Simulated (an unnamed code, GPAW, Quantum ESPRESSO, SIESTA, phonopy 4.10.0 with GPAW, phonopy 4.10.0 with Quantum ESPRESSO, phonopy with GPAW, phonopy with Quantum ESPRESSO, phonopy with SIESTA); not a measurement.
## TaInS3 (Pm-3m): frozen phonons in the unit cell

Aim: the zone-centre modes of TaInS3 (Pm-3m) from the forces on displaced atoms, in more than one program.

Method: DFT LDA, plane waves, GBRV ultrasoft pseudopotentials (first level), in Quantum ESPRESSO 7.5.

This is a report of a sequence of runs, with most program output left out.

The structure was built from a prototype and need not be the compound's stable phase.

**1. The structure**

The structure is cubic, space group Pm-3m (No. 221). The conventional cell has a = 4.861 Å, b = 4.861 Å, c = 4.861 Å, α = 90.00°, β = 90.00°, γ = 90.00°. In has 12 S at 3.44 Å nearest. Ta has 6 S at 2.43 Å nearest. Nearest to S lie 2 Ta at 2.43 Å. Farther neighbours and most contacts between anions are not listed.

**2. A probe with smearing**

A cheap run with smearing and empty bands tells whether the crystal has a gap, which sets the smearing width and the k meshes later on.

This step: DFT LDA, scalar-relativistic, plane waves, PAW; PAW set soft_1 (unnamed code).

input.yaml reads:

```yaml
crystal:
  lattice:
    - [4.8608, 0.0, 0.0]
    - [0.0, 4.8608, 0.0]
    - [0.0, 0.0, 4.8608]
  atoms:
    - { symbol: In, position: [0.0, 0.0, 0.0] }
    - { symbol: Ta, position: [0.5, 0.5, 0.5] }
    - { symbol: S, position: [0.5, 0.5, 0.0] }
    - { symbol: S, position: [0.5, 0.0, 0.5] }
    - { symbol: S, position: [0.0, 0.5, 0.5] }
kpoints:
  mp_grid: { grid: [4, 4, 4] }
hamiltonian:
  xc: lda
  pseudopotentials: { kind: paw, paw: { folder: soft_1 }, xc_functional: pbe }
scf:
  occupations: { method: gaussian, width: 0.1 }
output:
  forces: true
  stress: true
  eigenvalues: true
```

Launch:

```sh
$ dft run input.yaml --threads 4 --pin off --max-ram 9216MiB --backend cpu --events-out ev --progress --plain --runs-dir out
```

Wall time 0.66 s (4 threads of Arm Neoverse V2, shared host); peak memory 0.37 GiB; 2.1 s of CPU time.

Numbers from this step:

```yaml
pressure: -6.188 GPa
volume_per_atom: 22.97 Å³
gap_on_the_k_mesh: 0 eV
```

No gap opens on this mesh, so smearing is kept; the start stands at -6.2 GPa.

**3. The level's own cell, Quantum ESPRESSO LDA**

A level has its own equilibrium cell, which is sought here; levels that aren't relaxed below take the first one's cell. Plane waves with GBRV ultrasoft potentials: the basis doesn't move with the atoms and converges with the cutoff.

This step: DFT LDA, plane waves, GBRV ultrasoft pseudopotentials (Quantum ESPRESSO 7.5).

relax.py reads:

```python
import os
import numpy as np
from ase.io import read, write
from ase.calculators.espresso import Espresso, EspressoProfile
from ase.constraints import FixSymmetry
from ase.optimize import BFGS
from ase.filters import FrechetCellFilter

def calculator(label):
    return Espresso(profile=EspressoProfile(command='mpirun -n 4 pw.x -nk 4', pseudo_dir=os.path.abspath('pseudo')), directory=label,
                    pseudopotentials={'In': 'In.upf', 'Ta': 'Ta.upf', 'S': 'S.upf'}, kpts=(8, 8, 8),
                    input_data=dict(ecutwfc=54.0, ecutrho=324.0, occupations='smearing', smearing='fd', degauss=0.00735, conv_thr=1e-10,
                                    mixing_beta=0.7, electron_maxstep=200, tprnfor=True, tstress=True))

atoms = read('POSCAR')
atoms.set_constraint(FixSymmetry(atoms, symprec=1e-3))
atoms.calc = calculator('relax')
opt = BFGS(FrechetCellFilter(atoms), trajectory='relax.traj')
if not opt.run(fmax=0.002, steps=80):
    raise RuntimeError('relaxation not converged')
print('cell', atoms.cell.cellpar().round(4), 'volume per atom', round(atoms.get_volume() / len(atoms), 4))
```

POSCAR reads:

```
In Ta S 
 1.0000000000000000
     4.8608000000000002    0.0000000000000000    0.0000000000000000
     0.0000000000000000    4.8608000000000002    0.0000000000000000
     0.0000000000000000    0.0000000000000000    4.8608000000000002
 In  Ta  S  
   1   1   3
Direct
  0.0000000000000000  0.0000000000000000  0.0000000000000000
  0.5000000000000000  0.5000000000000000  0.5000000000000000
  0.5000000000000000  0.5000000000000000  0.0000000000000000
  0.5000000000000000  0.0000000000000000  0.5000000000000000
  0.0000000000000000  0.5000000000000000  0.5000000000000000
```

Launch:

```sh
$ python relax.py
```

Step by step:

```
step  energy less that of the first step (eV)  volume (Å³)
   1                                   0.0000       114.85
   2                                  -0.0259       114.06
   3                                  -0.1301       107.17
   4                                  -0.1309       107.70
   5                                  -0.1309       107.67
```

| conventional cell, symmetrised | before | after | change |
| --- | --- | --- | --- |
| a (Å) | 4.861 | 4.757 | -2.1 % |
| b (Å) | 4.861 | 4.757 | -2.1 % |
| c (Å) | 4.861 | 4.757 | -2.1 % |
| volume (Å³/atom) | 22.97 | 21.53 | -6.3 % |

Final coordinates:

```cif
data_structure
_symmetry_space_group_name_H-M 'P 1'
_symmetry_Int_Tables_number 1
_cell_length_a 4.7573
_cell_length_b 4.7573
_cell_length_c 4.7573
_cell_angle_alpha 90.000
_cell_angle_beta 90.000
_cell_angle_gamma 90.000
_cell_volume 107.67
loop_
_atom_site_label
_atom_site_type_symbol
_atom_site_fract_x
_atom_site_fract_y
_atom_site_fract_z
_atom_site_occupancy
In1 In 0.00000 0.00000 0.00000 1
Ta2 Ta 0.50000 0.50000 0.50000 1
S3 S 0.50000 0.50000 0.00000 1
S4 S 0.50000 0.00000 0.50000 1
S5 S 0.00000 0.50000 0.50000 1
```

Worked out from the results:

```yaml
volume_per_atom: 21.53 Å³
```

The cutoff is raised for this step, since the stress converges more slowly than the forces and a low one would shrink the cell.

**4. Displaced cells, Quantum ESPRESSO LDA (own cell)**

At the zone centre all cells move alike, so single atoms of the unit cell are moved, by 0.02 Å along the few directions that symmetry leaves unlike.

forces.py reads:

```python
import os
import numpy as np
from ase.io import read, write
from ase.calculators.espresso import Espresso, EspressoProfile
from glob import glob

def calculator(label):
    return Espresso(profile=EspressoProfile(command='mpirun -n 4 pw.x -nk 4', pseudo_dir=os.path.abspath('pseudo')), directory=label,
                    pseudopotentials={'In': 'In.upf', 'Ta': 'Ta.upf', 'S': 'S.upf'}, kpts=(8, 8, 8),
                    input_data=dict(ecutwfc=40.0, ecutrho=240.0, occupations='smearing', smearing='fd', degauss=0.00735, conv_thr=1e-10,
                                    mixing_beta=0.7, electron_maxstep=200, tprnfor=True, tstress=False))

forces = []
for name in sorted(glob('POSCAR-*')):
    atoms = read(name, format='vasp')
    atoms.calc = calculator(name.replace('POSCAR', 'disp'))
    forces.append(atoms.get_forces())
    print(name, 'energy', round(atoms.get_potential_energy(), 6), 'eV  largest force', round(float(abs(forces[-1]).max()), 5), 'eV/A', flush=True)
np.save('forces.npy', np.array(forces))
```

POSCAR reads:

```
In Ta S 
 1.0000000000000000
     4.7573236000000012    0.0000000000000000    0.0000000000000000
     0.0000000000000000    4.7573236000000012    0.0000000000000000
     0.0000000000000000    0.0000000000000000    4.7573236000000012
 In  Ta  S  
   1   1   3
Direct
  0.0000000000000000  0.0000000000000000  0.0000000000000000
  0.5000000000000000  0.5000000000000000  0.5000000000000000
  0.5000000000000000  0.5000000000000000  0.0000000000000000
  0.5000000000000000  0.0000000000000000  0.5000000000000000
  0.0000000000000000  0.5000000000000000  0.5000000000000000
```

displace.py reads:

```python
import phonopy
from phonopy.interface.calculator import read_crystal_structure, write_supercells_with_displacements

cell, info = read_crystal_structure('POSCAR', interface_mode='vasp')
ph = phonopy.Phonopy(cell, supercell_matrix=[1, 1, 1], primitive_matrix='P')
ph.generate_displacements(distance=0.02)
write_supercells_with_displacements('vasp', ph.supercell, ph.supercells_with_displacements)
ph.save('phonopy_disp.yaml')
print(len(ph.supercells_with_displacements), 'displaced supercells of', len(ph.supercell), 'atoms')
```

Launch:

```sh
$ python displace.py
$ python forces.py
```

The largest force components lie between 0.0059 and 0.18 eV/Å. The forces are taken at 40 Ry, well under the cutoff of the relaxation, so they carry a larger basis error.

**5. From forces to phonons, Quantum ESPRESSO LDA (own cell)**

Forces over shifts give the constants, symmetry fills in the rest, and the drift of the forces is removed so that the acoustic modes vanish at Γ.

phonons.py reads:

```python
import numpy as np
import phonopy

ph = phonopy.load('phonopy_disp.yaml', produce_fc=False, is_nac=False)
f = np.load('forces.npy')
ph.forces = f - f.mean(axis=1, keepdims=True)
ph.produce_force_constants()
ph.symmetrize_force_constants()
ph.run_qpoints([[0, 0, 0]])
print('THz', np.round(ph.qpoints.frequencies[0], 3))
ph.set_irreps([0, 0, 0], degeneracy_tolerance=0.05)
ph.show_irreps()
```

Launch:

```sh
$ python phonons.py
```

Worked out from the results:

| Property | Result |
| --- | --- |
| highest optical zone-centre mode (no LO-TO term) | 355.9 cm⁻¹ |
| lowest optical zone-centre mode | -27.66 cm⁻¹ |

No LO-TO term; unit eigenvectors of the mass-weighted matrix. Modes at Γ, with each element's share of the kinetic energy (negative means imaginary):

```
mode  frequency (cm⁻¹)  symmetry  In %  Ta %  S %
   1             -27.7       T1u    64     6   29
   2             -27.7       T1u    64     6   29
   3             -27.7       T1u    64     6   29
   4               0.0       T1u    29    46   25
   5               0.0       T1u    29    46   25
   6               0.0       T1u    29    46   25
   7              71.8       T1u     6    44   50
   8              71.8       T1u     6    44   50
   9              71.8       T1u     6    44   50
  10             100.5       T2u     0     0  100
  11             100.5       T2u     0     0  100
  12             100.5       T2u     0     0  100
  13             355.9       T1u     0     4   96
  14             355.9       T1u     0     4   96
  15             355.9       T1u     0     4   96
```

Displacements in mode 2 (-27.7 cm⁻¹), the largest set to 1:
```
In1  0.00 -0.59  1.00
Ta2  0.00  0.15 -0.25
S3   0.00  0.48 -0.52
S4   0.00  0.31 -0.82
S5   0.00  0.48 -0.82
```

Displacements in mode 14 (355.9 cm⁻¹), the largest set to 1:
```
In1  0.00  0.00  0.00
Ta2  0.00 -0.06 -0.09
S3   0.00 -0.18  1.00
S4   0.00  0.71 -0.25
S5   0.00 -0.18 -0.25
```

The lowest optical mode at Γ is imaginary, 28i cm⁻¹.

**6. The level's own cell, GPAW LDA**

A level has its own equilibrium cell, which is sought here; levels that aren't relaxed below take the first one's cell. Plane waves don't move with the atoms and converge with the cutoff; the PAW setups add fixed atomic parts.

This step: DFT LDA, scalar-relativistic, plane waves, GPAW PAW setups (GPAW 26.7.0).

relax.py reads:

```python
import os
import numpy as np
from ase.io import read, write
from gpaw import GPAW, PW, FermiDirac
from ase.constraints import FixSymmetry
from ase.optimize import BFGS
from ase.filters import FrechetCellFilter

def calculator(label):
    return GPAW(mode=PW(650), xc='LDA', kpts={'size': (8, 8, 8), 'gamma': True}, occupations=FermiDirac(0.1),
                convergence={'forces': 1e-4, 'density': 1e-7}, maxiter=200, txt=label + '.txt')

atoms = read('POSCAR')
atoms.set_constraint(FixSymmetry(atoms, symprec=1e-3))
atoms.calc = calculator('relax')
opt = BFGS(FrechetCellFilter(atoms), trajectory='relax.traj')
if not opt.run(fmax=0.002, steps=80):
    raise RuntimeError('relaxation not converged')
print('cell', atoms.cell.cellpar().round(4), 'volume per atom', round(atoms.get_volume() / len(atoms), 4))
```

POSCAR is that of step 4.

Launch:

```sh
$ mpirun -n 4 gpaw python relax.py
```

Little changed from the start: no atom moved by 0.005 Å and no cell edge by 0.1 %.

Numbers from this step:

| Item | Value |
| --- | --- |
| volume per atom | 21.50 Å³ |

Its volume is 0.1 % below that of the first level. The cutoff is raised for this step, since the stress converges more slowly than the forces and a low one would shrink the cell.

**7. Forces on displaced atoms, GPAW LDA (own cell)**

forces.py reads:

```python
import os
import numpy as np
from ase.io import read, write
from gpaw import GPAW, PW, FermiDirac
from glob import glob
from ase.parallel import parprint, world

def calculator(label):
    return GPAW(mode=PW(500), xc='LDA', kpts={'size': (8, 8, 8), 'gamma': True}, occupations=FermiDirac(0.1),
                convergence={'forces': 1e-4, 'density': 1e-7}, maxiter=200, txt=label + '.txt')

forces = []
for name in sorted(glob('POSCAR-*')):
    atoms = read(name, format='vasp')
    atoms.calc = calculator(name.replace('POSCAR', 'disp'))
    forces.append(atoms.get_forces())
    parprint(name, 'energy', round(atoms.get_potential_energy(), 6), 'eV  largest force', round(float(abs(forces[-1]).max()), 5), 'eV/A', flush=True)
if world.rank == 0:
    np.save('forces.npy', np.array(forces))
```

POSCAR reads:

```
In Ta S 
 1.0000000000000000
     4.7550388000000021    0.0000000000000000    0.0000000000000000
     0.0000000000000000    4.7550388000000021    0.0000000000000000
     0.0000000000000000    0.0000000000000000    4.7550388000000021
 In  Ta  S  
   1   1   3
Direct
  0.0000000000000000  0.0000000000000000  0.0000000000000000
  0.4999999999999999  0.4999999999999999  0.4999999999999999
  0.4999999999999999  0.4999999999999999  0.0000000000000000
  0.4999999999999999  0.0000000000000000  0.4999999999999999
  0.0000000000000000  0.4999999999999999  0.4999999999999999
```

displace.py is that of step 4.

Launch:

```sh
$ python displace.py
$ mpirun -n 4 gpaw python forces.py
```

Worked out from the results:

* net force left over, by displaced cell: 7.00e-5, 1.00e-5, 0 eV/Å

The largest force components lie between 0.0060 and 0.18 eV/Å.

**8. From forces to phonons, GPAW LDA (own cell)**

phonons.py is that of step 5.

Launch:

```sh
$ python phonons.py
```

Worked out from the results:

- highest optical zone-centre mode (no LO-TO term): 351.6 cm⁻¹
- lowest optical zone-centre mode: -29.4 cm⁻¹

No LO-TO term; unit eigenvectors of the mass-weighted matrix. Modes at Γ, with each element's share of the kinetic energy (negative means imaginary):

| mode | frequency (cm⁻¹) | symmetry | In % | Ta % | S % |
| --- | --- | --- | --- | --- | --- |
| 1 | -29.4 | T1u | 63 | 5 | 32 |
| 2 | -29.4 | T1u | 63 | 5 | 32 |
| 3 | -29.4 | T1u | 63 | 5 | 32 |
| 4 | 0.0 | T1u | 29 | 46 | 25 |
| 5 | 0.0 | T1u | 29 | 46 | 25 |
| 6 | 0.0 | T1u | 29 | 46 | 25 |
| 7 | 68.3 | T1u | 8 | 45 | 47 |
| 8 | 68.3 | T1u | 8 | 45 | 47 |
| 9 | 68.3 | T1u | 8 | 45 | 47 |
| 10 | 100.3 | T2u | 0 | 0 | 100 |
| 11 | 100.3 | T2u | 0 | 0 | 100 |
| 12 | 100.3 | T2u | 0 | 0 | 100 |
| 13 | 351.6 | T1u | 0 | 4 | 96 |
| 14 | 351.6 | T1u | 0 | 4 | 96 |
| 15 | 351.6 | T1u | 0 | 4 | 96 |

The highest optical mode goes from 356 cm⁻¹ in the first level to 352 cm⁻¹, in a cell 0.1 % smaller.

**9. Side by side: Quantum ESPRESSO LDA GBRV ultrasoft 40 (own cell) and GPAW LDA 500 (own cell)**

Both runs label their modes, so like is set beside like.

Numbers from this step:

| Property | Result |
| --- | --- |
| root-mean-square difference | 2.9 cm⁻¹ |
| largest difference | 4.26 cm⁻¹ |

Optical modes, paired by symmetry label. Frequencies side by side, by row:

| q (reciprocal lattice) | mode | Quantum ESPRESSO LDA GBRV ultrasoft 40 (own cell) (cm⁻¹) | GPAW LDA 500 (own cell) (cm⁻¹) |
| --- | --- | --- | --- |
| 0 0 0 | 1 | -27.66 | -29.4 |
| 0 0 0 | 2 | -27.66 | -29.4 |
| 0 0 0 | 3 | -27.66 | -29.4 |
| 0 0 0 | 7 | 71.85 | 68.32 |
| 0 0 0 | 8 | 71.85 | 68.32 |
| 0 0 0 | 9 | 71.85 | 68.32 |
| 0 0 0 | 10 | 100.5 | 100.3 |
| 0 0 0 | 11 | 100.5 | 100.3 |
| 0 0 0 | 12 | 100.5 | 100.3 |
| 0 0 0 | 13 | 355.9 | 351.6 |
| 0 0 0 | 14 | 355.9 | 351.6 |
| 0 0 0 | 15 | 355.9 | 351.6 |

The largest difference on the solved modes is 4.3 cm⁻¹, 1.2 % of the first level's highest frequency, on a mode that goes from 356 to 352 cm⁻¹.

**10. Relaxing the cell, SIESTA LDA TZP**

A level has its own equilibrium cell, which is sought here; levels that aren't relaxed below take the first one's cell. Strictly confined atomic orbitals (TZP) keep the basis small; forces then carry an error of the basis and a ripple from the real-space grid.

This step: DFT LDA, numerical atomic orbitals (TZP), PseudoDojo norm-conserving pseudopotentials converted to PSML (SIESTA 5.4.2).

relax.py reads:

```python
import os
import numpy as np
from ase.io import read, write
from ase.units import Rydberg
from ase.calculators.siesta import Siesta
from ase.calculators.siesta.parameters import Species
from ase.constraints import FixSymmetry
from ase.optimize import BFGS
from ase.filters import FrechetCellFilter

def calculator(label):
    return Siesta(label='siesta', directory=label, command='mpirun -n 4 siesta < PREFIX.fdf > PREFIX.out', xc='PW92', basis_set='TZP',
                  energy_shift=0.02 * Rydberg, mesh_cutoff=800 * Rydberg, spin='non-polarized', pseudo_path=os.path.abspath('pseudo'), symlink_pseudos=True,
                  species=[Species(symbol=e, basis_set='TZP', pseudopotential=e + '.psml') for e in ['In', 'Ta', 'S']],
                  fdf_arguments={'kgrid.MonkhorstPack': ['8 0 0 0.0', '0 8 0 0.0', '0 0 8 0.0'], 'SCF.DM.Tolerance': 1e-6, 'MaxSCFIterations': 200, 'SCF.MustConverge': True,
                                 'ElectronicTemperature': '0.1 eV', 'SCF.Mixer.Weight': 0.2, 'SCF.Mixer.History': 8, 'Diag.ParallelOverK': True,
                                 'Grid.CellSampling': ['0.5 0.5 0.0', '0.5 0.0 0.5', '0.0 0.5 0.5']})

atoms = read('POSCAR')
atoms.set_constraint(FixSymmetry(atoms, symprec=1e-3))
atoms.calc = calculator('relax')
opt = BFGS(FrechetCellFilter(atoms), trajectory='relax.traj')
if not opt.run(fmax=0.002, steps=80):
    raise RuntimeError('relaxation not converged')
print('cell', atoms.cell.cellpar().round(4), 'volume per atom', round(atoms.get_volume() / len(atoms), 4))
```

POSCAR reads:

```
In Ta S 
 1.0000000000000000
     4.7573236000000012    0.0000000000000000    0.0000000000000000
     0.0000000000000000    4.7573236000000012    0.0000000000000000
     0.0000000000000000    0.0000000000000000    4.7573236000000012
 In  Ta  S  
   1   1   3
Direct
  0.0000000000000000  0.0000000000000000  0.0000000000000000
  0.5000000000000000  0.5000000000000000  0.5000000000000000
  0.5000000000000000  0.5000000000000000  0.0000000000000000
  0.5000000000000000  0.0000000000000000  0.5000000000000000
  0.0000000000000000  0.5000000000000000  0.5000000000000000
```

Launch:

```sh
$ python relax.py
```

The steps of the relaxation:

```
step  energy less that of the first step (eV)  volume (Å³)
   1                                   0.0000       107.67
   2                                  -0.0082       107.25
   3                                  -0.0361       104.19
   4                                  -0.0361       104.32
```

```csv
"conventional cell, symmetrised",before,after,change
a (Å),4.757,4.708,-1.0 %
b (Å),4.757,4.708,-1.0 %
c (Å),4.757,4.708,-1.0 %
volume (Å³/atom),21.53,20.86,-3.1 %
```

The relaxed structure:

```
In Ta S
1.0
     4.70752    0.00000    0.00000
     0.00000    4.70752    0.00000
     0.00000    0.00000    4.70752
In Ta S
1 1 3
Cartesian
  0.0000 0.0000 0.0000
  2.3538 2.3538 2.3538
  2.3538 2.3538 0.0000
  2.3538 0.0000 2.3538
  0.0000 2.3538 2.3538
```

Worked out from the results:

* volume per atom: 20.86 Å³

Its volume is 3.1 % below that of the first level.

(Part 1 of 2 ends here.)

[Host names and launcher messages were left out of these logs when they were recorded.]

[Logs are printed without paths, hosts, clocks, repeated set-up lines and the standing remarks that a program may print on its own settings, such as how far it seeks lower states.]

[Hosts, paths, dates, database ids (printed as entryN), source tags and the programs' standing remarks are cut or masked in the printed files.]
